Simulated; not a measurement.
```cif
data_sc2ccl2
_symmetry_space_group_name_H-M 'P 1'
_symmetry_Int_Tables_number 1
_cell_length_a 3.3638
_cell_length_b 3.3638
_cell_length_c 41.6991
_cell_angle_alpha 90.000
_cell_angle_beta 90.000
_cell_angle_gamma 120.000
_cell_volume 408.61
loop_
_atom_site_label
_atom_site_type_symbol
_atom_site_fract_x
_atom_site_fract_y
_atom_site_fract_z
_atom_site_occupancy
Cl1 Cl 0.33333 0.66667 0.43166 1
Sc2 Sc 0.66667 0.33333 0.47085 1
C3 C 0.00000 0.00000 0.50000 1
Sc4 Sc 0.33333 0.66667 0.52915 1
Cl5 Cl 0.66667 0.33333 0.56834 1
_calc_subject 'The Sc2CCl2 MXene monolayer between two gates'
_calc_method 'plane-wave DFT, LDA, built-in PAW (and 2 further levels or steps)'
_calc_program 'unnamed code'
_calc_settings_of_one_run 'cutoff 420 eV, 54×54×1 k-mesh, Fermi-Dirac occupations, smearing width 0.02585 eV, 1 layers, stack Sc2CCl2 MXene monolayer, gates two, alike, added electrons 0, PAW set soft 2, distance from the layer to a gate 6 Å'
_calc_cost '12 runs, 25 min in all on 4 threads of Arm Neoverse V1, shared host (the runs of this entry)'
_calc_notes 'The program’s warnings: xc potential rough in thin density. The MXene’s terminations sit over the metal atoms of its far layer; the site over carbon or nitrogen, which some compounds prefer, was not run.'
_calc_gap_with_uncharged_gates '0.699 eV'
_calc_gate_voltage_at_6x1e13_holes_per_cm2 '-3.33 V'
_calc_fermi_level_shift_at_6x1e13_holes_per_cm2 '-0.43 eV'
_calc_gate_voltage_at_6x1e13_electrons_per_cm2 '+3.31 V'
_calc_fermi_level_shift_at_6x1e13_electrons_per_cm2 '+0.43 eV'
_calc_total_capacitance_near_4x1e13_holes_per_cm2 '3.20 µF/cm²'
_calc_mean_quantum_capacitance_near_4x1e13_holes_per_cm2 '97 µF/cm²'
```

[Logs are printed without paths, hosts, clocks, repeated set-up lines and the standing remarks that a program may print on its own settings, such as how far it seeks lower states.]

[Hosts, paths, dates, database ids (printed as entryN), source tags and the programs' standing remarks are cut or masked in the printed files.]

[Maps of the electrostatic potential energy from the program leave out the sawtooth potential of an applied field or a dipole correction, so their vacuum need not be flat; planar profiles and work functions include it.]
